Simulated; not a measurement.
## 1T-TaS2 bilayer (AA) in a perpendicular field

The cell holds 6 atoms: 4 S and 2 Ta. Cell: a = 3.375 Å, b = 3.375 Å, c = 27.054 Å, α = 90.0°, β = 90.0°, γ = 120.0°. Regions: layer 1: 1T-TaS2, 3 atoms (2 S and 1 Ta); layer 2: 1T-TaS2, 3 atoms (2 S and 1 Ta). Vacuum lies along c.

```xyz
6
Lattice="3.3752 0.0000 0.0000 -1.6876 2.9230 0.0000 0.0000 0.0000 27.0543" Properties=species:S:1:pos:R:3
S     1.6876    0.9743    9.0000
Ta    0.0000    0.0000   10.5158
S     0.0000    1.9487   12.0278
S     1.6876    0.9743   15.0265
Ta    0.0000    0.0000   16.5385
S     0.0000    1.9487   18.0543
```

| Quantity | Value |
| --- | --- |
| method | plane-wave DFT, r2SCAN-D4, built-in PAW (and 1 further level or step) |
| program | unnamed code |
| settings of one run | cutoff 500 eV, 18×18×1 k-mesh, smearing width 0.05 eV, 2 layers, stack 1T-TaS2 bilayer (AA), PAW set soft 2 |
| cost | 8 runs, 6.5 min in all on 4 threads of Intel Xeon Platinum 8488C (Sapphire Rapids), shared host (the runs of this entry) |
| notes | The program’s warnings: xc potential rough in thin density. The first relaxation ran with spin and lost its moment, and the later runs have none; other magnetic states were not tried. Spin-orbit coupling is left out, which matters for the bands of elements this heavy. |
| gap without field | none |
| work function, upper face | 5.16 eV |
| equivalent conductor thickness, atoms held | 10.9 Å |

The induced dipole equals that of a perfect conductor 10.90 Å thick, while the outer atoms lie 9.05 Å apart. There is no gap over 0.03 eV, with or without the field.

[Logs are printed without paths, hosts, clocks, repeated set-up lines and the standing remarks that a program may print on its own settings, such as how far it seeks lower states.]

[Hosts, paths, dates, database ids (printed as entryN), source tags and the programs' standing remarks are cut or masked in the printed files.]

[Maps of the electrostatic potential energy from the program leave out the sawtooth potential of an applied field or a dipole correction, so their vacuum need not be flat; planar profiles and work functions include it.]
